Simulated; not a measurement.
# Thickness series of a Mg/MoS2/ZrN junction, part 2 of 6

How fast does the current through Mg/MoS2/ZrN fall with each added layer? The lower electrode is Mg hcp(0001), the upper one ZrN rock salt(111); the barrier is MoS2 3R layers (two layers in the relaxed core). In the first transport cell, after relaxation, the nearest pair of electrode and barrier is Mg–S at 2.58 Å, along the normal, at the lower face and N–S at 3.24 Å, at a slant, too long for a bond, at the upper one. A gap without bonds adds to the barrier. All share a net of side 3.17 Å, which strains the lower electrode by -0.6 %, the upper one by -2.5 % and the barrier by +0.0 %, against typed lattice constants near PBE's. The first steps treat the bulk electrodes alone.

PBE+D3(BJ) DFT, plane waves, PAW files (the session's first sound run).

So far: The structure; The strained electrode, 2 atoms, electrode Mg hcp(0001); The strained electrode, 6 atoms, electrode ZrN rock salt(111).

**4. Relaxing the interfaces**

System of this step: Mg/MoS2/ZrN. The cell holds 14 atoms: 4 Mg, 4 S, 2 Mo, 2 N and 2 Zr. Cell: a = 3.170 Å, b = 3.170 Å, c = 42.927 Å, α = 90.0°, β = 90.0°, γ = 120.0°. Vacuum lies along c.

The starting distances are typed guesses, too rough for a quantity that is exponential in distance. A short slab in vacuum serves: only the barrier and the layers next to it are taken over, and later cells can add or drop layers in the barrier's middle. The dipole correction removes the field that unlike faces would set up across the vacuum. Dispersion is added because the sheets are held by van der Waals forces.

Contents of input.yaml:

```yaml
crystal:
  lattice:
    - [3.17, 0.0, 0.0]
    - [-1.585, 2.74530053, 0.0]
    - [0.0, 0.0, 42.9271092655]
  atoms:
    - { symbol: Mg, position: [0.33333333, 0.66666667, 0.1863624208] }
    - { symbol: Mg, position: [0.0, 0.0, 0.2470790346] }
    - { symbol: Mg, position: [0.33333333, 0.66666667, 0.3077956484] }
    - { symbol: Mg, position: [0.0, 0.0, 0.3685122622] }
    - { symbol: S, position: [0.0, 0.0, 0.4360686397] }
    - { symbol: Mo, position: [0.66666667, 0.33333333, 0.4724093118] }
    - { symbol: S, position: [0.0, 0.0, 0.5087499838] }
    - { symbol: S, position: [0.66666667, 0.33333333, 0.5789464956] }
    - { symbol: Mo, position: [0.33333333, 0.66666667, 0.6152871677] }
    - { symbol: S, position: [0.66666667, 0.33333333, 0.6516278398] }
    - { symbol: "N", position: [0.0, 0.0, 0.7191842173] }
    - { symbol: Zr, position: [0.33333333, 0.66666667, 0.7506686713] }
    - { symbol: "N", position: [0.66666667, 0.33333333, 0.7821531252] }
    - { symbol: Zr, position: [0.0, 0.0, 0.8136375792] }
kpoints:
  mp_grid: { grid: [8, 8, 1] }
scf:
  occupations: { method: fermi_dirac, width: 0.1 }
  max_iter: 150
hamiltonian:
  xc: pbe
  dispersion: d3bj
efield:
  axis: 3
  dipole_correction: true
relax:
  f_tol: 0.04
  max_steps: 60
output:
  forces: true
```

The run is started by

```
> dft run input.yaml --threads 4 --pin off --max-ram 10240MiB --backend cpu --events-out ev --progress --plain --runs-dir out
```

Numbers of over 12 decimals in the logs are rounded to 6 here.

Log:

```text
[...]
Crystal: 14 atoms, lattice volume = 373.578 Å³
Basis set: ecut = 420 eV, 7307 PW (Γ), exchange–correlation on 48×48×576 points (8 copies of the dense FFT grid, shifted against one another)
Bands: 77, of which v1, the nominal top of the filled ones, is band 63 counted from 1 (62 counted from 0)
Symmetry: 6 space group operations
[...]
k-points: 10 of 64 (time reversal used)
[...]
SCF iter   1: F=—  HF=-30363.098596 eV  |F-HF|=—  |Δ(HF+E_count)|=         —  Δρ=1.39e-2  dr2=3.38e1  ethr=1.77e-3  p=-0.104 e·Å  D=-5.05e-2 V/Å  ΔV_dip=2.17 eV  dr2_dipole=4.85e1  V_vac-E_F(+/−)=5.60/3.43 eV  ⟨swp⟩=11.5  Hψ=3917  notcnv=0
efield: sawtooth ramp at fractional position 0.9500 (placed from the atoms, in the widest stretch of the axis that holds none; the zero of the levels goes with the place), width 0.1000; the density the first Hamiltonian is built on has a dipole p = -0.104 e·Å; the dipole correction subtracts the counter field D = -5.05e-2 V/Å, which shifts the + side's vacuum level by +2.17 eV against the − side's; the planar-averaged density in the ramp window peaks in size at 2.6e-4 e/Å³
[...]
SCF iter   2: F=—  HF=-30362.744328 eV  |F-HF|=—  |Δ(HF+E_count)|=   3.54e-1  Δρ=9.02e-3  dr2=8.07e0  ethr=1.77e-3  p=-0.038 e·Å  D=-1.82e-2 V/Å  ΔV_dip=0.78 eV  dr2_dipole=7.74e-1  V_vac-E_F(+/−)=4.52/3.74 eV  ⟨swp⟩=2.9  Hψ=1207  notcnv=0
[...]
SCF iter   9: F=-30362.613732 eV  HF=-30362.613776 eV  |F-HF|=4.40e-5  |Δ(HF+E_count)|=   3.66e-6  Δρ=4.11e-5  dr2=3.89e-5  ethr=3.17e-8  p=-0.034 e·Å  D=-1.63e-2 V/Å  ΔV_dip=0.70 eV  dr2_dipole=9.40e-6  V_vac-E_F(+/−)=4.48/3.78 eV  ⟨swp⟩=3.8  Hψ=2722  notcnv=0
WARN: efield: at this solve's end the planar-averaged density reaches 4.26e-5 e/Å³ inside the ramp window [0.9267, 0.0733] (bound 1e-5 e/Å³); the window's nearer edge stands 4.85 Å from this solve's nearest atom along the axis. Its work functions, free energy, forces, stress, dipole, levels and responses can be off, and this figure does not tell by how much. A short vacuum, a low `basis.ecutwfc` or `basis.ecutrho_ratio` and negative occupations (`scf.occupations.method`) can put density there. See the manual's quickstart, § The vacuum guard
SCF 1 converged in 9 iterations: F = -30362.613732 eV  dr2 = 3.89e-5
[...]
relax step   1: F+E_penalty+E_count = -30362.61373241 eV  Δ(F+E_penalty+E_count) = +0.000e0 eV  max|allowed force component| = 4.879e0 eV/Å  Δτ_max = 0.0000 Å  (9 SCF iters, dr2 threshold 4.00e-5 eV, accepted)
[...]
SCF iter   1: F=—  HF=-30364.117582 eV  |F-HF|=—  |Δ(HF+E_count)|=         —  Δρ=1.76e-2  dr2=3.96e0  ethr=3.10e-3  p=-0.034 e·Å  D=-1.63e-2 V/Å  ΔV_dip=0.70 eV  dr2_dipole=1.61e0  V_vac-E_F(+/−)=4.44/3.74 eV  ⟨swp⟩=5.1  Hψ=2117  notcnv=0
efield: sawtooth ramp at fractional position 0.9500 (handed on by an earlier solve), width 0.1000; the density the first Hamiltonian is built on has a dipole p = -0.034 e·Å; the dipole correction subtracts the counter field D = -1.63e-2 V/Å, which shifts the + side's vacuum level by +0.70 eV against the − side's; the planar-averaged density in the ramp window peaks in size at 3.8e-5 e/Å³
[...]
SCF iter   2: F=—  HF=-30363.860496 eV  |F-HF|=—  |Δ(HF+E_count)|=   2.57e-1  Δρ=1.03e-2  dr2=6.88e-1  ethr=3.10e-3  p=-0.034 e·Å  D=-1.63e-2 V/Å  ΔV_dip=0.70 eV  dr2_dipole=1.78e-1  V_vac-E_F(+/−)=4.46/3.76 eV  ⟨swp⟩=2.2  Hψ=1289  notcnv=0
[...]
SCF iter   9: F=-30363.764366 eV  HF=-30363.764408 eV  |F-HF|=4.16e-5  |Δ(HF+E_count)|=   1.92e-6  Δρ=5.95e-5  dr2=4.40e-5  ethr=7.94e-8  p=-0.039 e·Å  D=-1.91e-2 V/Å  ΔV_dip=0.82 eV  dr2_dipole=1.60e-5  V_vac-E_F(+/−)=4.60/3.78 eV  ⟨swp⟩=3.0  Hψ=2779  notcnv=0
[...]
SCF 2 converged in 9 iterations: F = -30363.764366 eV  dr2 = 4.40e-5
[...]
relax step   2: F+E_penalty+E_count = -30363.76436638 eV  Δ(F+E_penalty+E_count) = -1.151e0 eV  max|allowed force component| = 1.834e0 eV/Å  Δτ_max = 0.1961 Å  (9 SCF iters, dr2 threshold 1.00e-4 eV, accepted)
SCF iter   1: F=—  HF=-30364.147409 eV  |F-HF|=—  |Δ(HF+E_count)|=         —  Δρ=1.11e-2  dr2=1.15e1  ethr=3.10e-3  p=-0.039 e·Å  D=-1.91e-2 V/Å  ΔV_dip=0.82 eV  dr2_dipole=1.31e1  V_vac-E_F(+/−)=4.40/3.58 eV  ⟨swp⟩=5.2  Hψ=2259  notcnv=0
[...]
SCF iter   9: F=-30363.988196 eV  HF=-30363.988178 eV  |F-HF|=1.84e-5  |Δ(HF+E_count)|=   1.97e-5  Δρ=6.30e-5  dr2=2.46e-5  ethr=7.94e-8  p=-0.049 e·Å  D=-2.35e-2 V/Å  ΔV_dip=1.01 eV  dr2_dipole=7.55e-7  V_vac-E_F(+/−)=4.77/3.76 eV  ⟨swp⟩=3.0  Hψ=2753  notcnv=0
[...]
SCF 3 converged in 9 iterations: F = -30363.988196 eV  dr2 = 2.46e-5
relax step   3: F+E_penalty+E_count = -30363.98819635 eV  Δ(F+E_penalty+E_count) = -2.238e-1 eV  max|allowed force component| = 5.712e-1 eV/Å  Δτ_max = 0.1903 Å  (9 SCF iters, dr2 threshold 1.00e-4 eV, accepted)
[...]
relax step   4: F+E_penalty+E_count = -30364.02541466 eV  Δ(F+E_penalty+E_count) = -3.722e-2 eV  max|allowed force component| = 2.645e-1 eV/Å  Δτ_max = 0.1929 Å  (10 SCF iters, dr2 threshold 3.17e-5 eV, accepted)
[...]
relax step   5: F+E_penalty+E_count = -30364.05977685 eV  Δ(F+E_penalty+E_count) = -3.436e-2 eV  max|allowed force component| = 1.910e-1 eV/Å  Δτ_max = 0.1941 Å  (11 SCF iters, dr2 threshold 6.79e-6 eV, accepted)
[...]
relax step   6: F+E_penalty+E_count = -30364.07198283 eV  Δ(F+E_penalty+E_count) = -1.221e-2 eV  max|allowed force component| = 1.342e-1 eV/Å  Δτ_max = 0.1954 Å  (10 SCF iters, dr2 threshold 7.82e-6 eV, accepted)
[...]
relax step   7: F+E_penalty+E_count = -30364.07783874 eV  Δ(F+E_penalty+E_count) = -5.856e-3 eV  max|allowed force component| = 5.391e-2 eV/Å  Δτ_max = 0.1000 Å  (10 SCF iters, dr2 threshold 8.88e-6 eV, accepted)
SCF iter   1: F=—  HF=-30364.079871 eV  |F-HF|=—  |Δ(HF+E_count)|=         —  Δρ=1.37e-3  dr2=8.96e-2  ethr=6.92e-4  p=-0.054 e·Å  D=-2.60e-2 V/Å  ΔV_dip=1.12 eV  dr2_dipole=9.84e-2  V_vac-E_F(+/−)=4.79/3.67 eV  ⟨swp⟩=3.1  Hψ=1389  notcnv=0
[...]
SCF iter  11: F=-30364.078634 eV  HF=-30364.078634 eV  |F-HF|=5.84e-9  |Δ(HF+E_count)|=   5.57e-8  Δρ=1.70e-6  dr2=5.76e-8  ethr=7.94e-11  p=-0.053 e·Å  D=-2.58e-2 V/Å  ΔV_dip=1.11 eV  dr2_dipole=4.32e-9  V_vac-E_F(+/−)=4.77/3.66 eV  ⟨swp⟩=3.5  Hψ=2654  notcnv=0
SCF 8 converged in 11 iterations: F = -30364.078634 eV  dr2 = 5.76e-8
relax step   8: F+E_penalty+E_count = -30364.07863389 eV  Δ(F+E_penalty+E_count) = -7.951e-4 eV  max|allowed force component| = 1.991e-2 eV/Å  Δτ_max = 0.0267 Å  (11 SCF iters, accepted)
SCF converged after 11 iterations
Free energy (F): -30364.078634 eV
[...]
Internal energy: -30363.853842 eV  (E = F + TS)
E sigma→0 (E₀):  -30363.966238 eV
Entropy (-TS):   -0.224792 eV (-16.057 meV/atom)
Fermi energy:    5.376189 eV
Dipole field:    D = -0.025900 V/Å  (p = -0.053472 e·Å, saw-weighted, corrected)
Work function:   Φ+ = 4.7728 eV   Φ− = 3.6611 eV
Levels:          The Fermi level and band energies are counted from a zero that moves with the ramp; work functions are not
[...]
--- Forces (eV/Å), atoms counted from 1 ---
  atom   1  Mg    -0.00000000     0.00000000     0.00013532
  atom   2  Mg     0.00000000    -0.00000000     0.00080175
  atom   3  Mg    -0.00000000     0.00000000     0.00080569
  atom   4  Mg     0.00000000    -0.00000000    -0.00296548
  atom   5  S     -0.00000000     0.00000000     0.00690345
  atom   6  Mo    -0.00000000     0.00000000    -0.00719867
  atom   7  S     -0.00000000     0.00000000     0.00364729
  atom   8  S     -0.00000000     0.00000000     0.00315127
  atom   9  Mo    -0.00000000     0.00000000    -0.00197731
  atom  10  S      0.00000000     0.00000000    -0.00246167
  atom  11  N     -0.00000000     0.00000000     0.00915127
  atom  12  Zr     0.00000000    -0.00000000    -0.00289992
  atom  13  N     -0.00000000     0.00000000    -0.01990471
  atom  14  Zr     0.00000000    -0.00000000     0.01281785
  max |Σ_I F_I| component: 6.12e-6 eV/Å
--- Relaxed structure (8 steps of the walk, 8 accepted, 0 SCFs on fresh bases) ---
  F+E_penalty+E_count = -30364.07863389 eV   max|allowed force component| = 1.991e-2 eV/Å
  atoms:
    - { symbol: Mg, position: [0.333333, 0.666667, 0.202252] }
    - { symbol: Mg, position: [-1.449534395196562e-17, 0, 0.261541] }
    - { symbol: Mg, position: [0.333333, 0.666667, 0.319942] }
    - { symbol: Mg, position: [-9.361609817497711e-18, 0, 0.377853] }
    - { symbol: S, position: [-1.960853906988291e-18, 0, 0.438025] }
    - { symbol: Mo, position: [0.666667, 0.333333, 0.474713] }
    - { symbol: S, position: [-2.344930917745546e-18, 0, 0.511090] }
    - { symbol: S, position: [0.666667, 0.333333, 0.577210] }
    - { symbol: Mo, position: [0.333333, 0.666667, 0.613404] }
    - { symbol: S, position: [0.666667, 0.333333, 0.649759] }
    - { symbol: N, position: [7.261440487877579e-18, 0, 0.711939] }
    - { symbol: Zr, position: [0.333333, 0.666667, 0.732359] }
    - { symbol: N, position: [0.666667, 0.333333, 0.770343] }
    - { symbol: Zr, position: [1.5620491160111983e-17, 0, 0.798053] }
```

Wall time 51 s (4 threads of Arm Neoverse V2, shared host); peak memory 1 GiB.

Step by step:

| step | energy less that of the first step (eV) | largest force component (eV/Å) |
| --- | --- | --- |
| 1 | 0.0000 | 4.8788 |
| 2 | -1.1506 | 1.8339 |
| 3 | -1.3745 | 0.5712 |
| 4 | -1.4117 | 0.2645 |
| 5 | -1.4460 | 0.1910 |
| 6 | -1.4583 | 0.1342 |
| 7 | -1.4641 | 0.0539 |
| 8 | -1.4649 | 0.0199 |

The run keeps the 6 symmetry operations that it works with, so distortions that break them were not tested.

The atoms that moved most (Å):

```csv
atom,dx,dy,dz,length
Zr12,0.000,0.000,-0.786,0.786
Mg1,0.000,0.000,0.682,0.682
Zr14,0.000,0.000,-0.669,0.669
Mg2,0.000,0.000,0.621,0.621
Mg3,0.000,0.000,0.521,0.521
N13,0.000,0.000,-0.507,0.507
Mg4,0.000,0.000,0.401,0.401
N11,0.000,0.000,-0.311,0.311
```

Numbers from this step:

| Property | Result |
| --- | --- |
| free energy | -30364.0786 eV |
| Fermi energy | 5.376 eV |

The largest force component on a free atom ends at 0.020 eV/Å. At one or more of this run's solves the program warned of density in the dipole ramp over its bound, where dipole, forces and levels can be off.

[end of part 2 of 6]

[Logs are printed without paths, hosts, clocks, repeated set-up lines and the standing remarks that a program may print on its own settings, such as how far it seeks lower states.]

[Hosts, paths, dates, database ids (printed as entryN), source tags and the programs' standing remarks are cut or masked in the printed files.]
